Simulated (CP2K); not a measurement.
The C K edge of allylamine was computed by TDDFT (CP2K XAS_TDP, aug-cc-pVDZ, TDA) at these levels: PBE, PBEh(45%) and PBEh(45%) + GW2X. The first three lines of C1 (bonded to C and 2 H) with a strength over 0.0015, energy in eV and strength:

```tsv
run	first	second	third
1	287.19 (0.049)	290.11 (0.005)	290.55 (0.016)
2	281.02 (0.050)	283.94 (0.005)	284.38 (0.016)
3	268.27 (0.017)	268.56 (0.004)	268.81 (0.003)
```

**Question.** Which run is which?

Run 1: PBEh(45%) + GW2X (45 % exact exchange). Run 2: PBEh(45%) (45 % exact exchange). Run 3: PBE (0 % exact exchange). Self-interaction lifts the core level, so the uncorrected lines rise with the share of exact exchange. The GW2X run keeps the spacings of its parent: 2.92 eV between the first two lines in run 1, 2.92 eV in run 2. Its shift is +6.17 eV, since the Kohn–Sham level at this share of exchange lies that far above the quasiparticle level.

What the underlying runs cost (CP2K, core-level spectrum, C3H7N, 11 atoms, basis aug-cc-pVDZ), all on 2 threads of Arm Neoverse V2, shared host:

| level | runs | wall time |
| --- | --- | --- |
| PBEh(45%), all-electron | 2 | 22 to 62 s each |
| PBE, all-electron | 1 | 48 s |

[Banner, clock and machine lines of the logs are left out without a mark of their own.]

[Logs are printed without paths, hosts, clocks, repeated set-up lines and the standing remarks that a program may print on its own settings, such as how far it seeks lower states.]

[Hosts, paths, dates, database ids (printed as entryN), source tags and the programs' standing remarks are cut or masked in the printed files.]
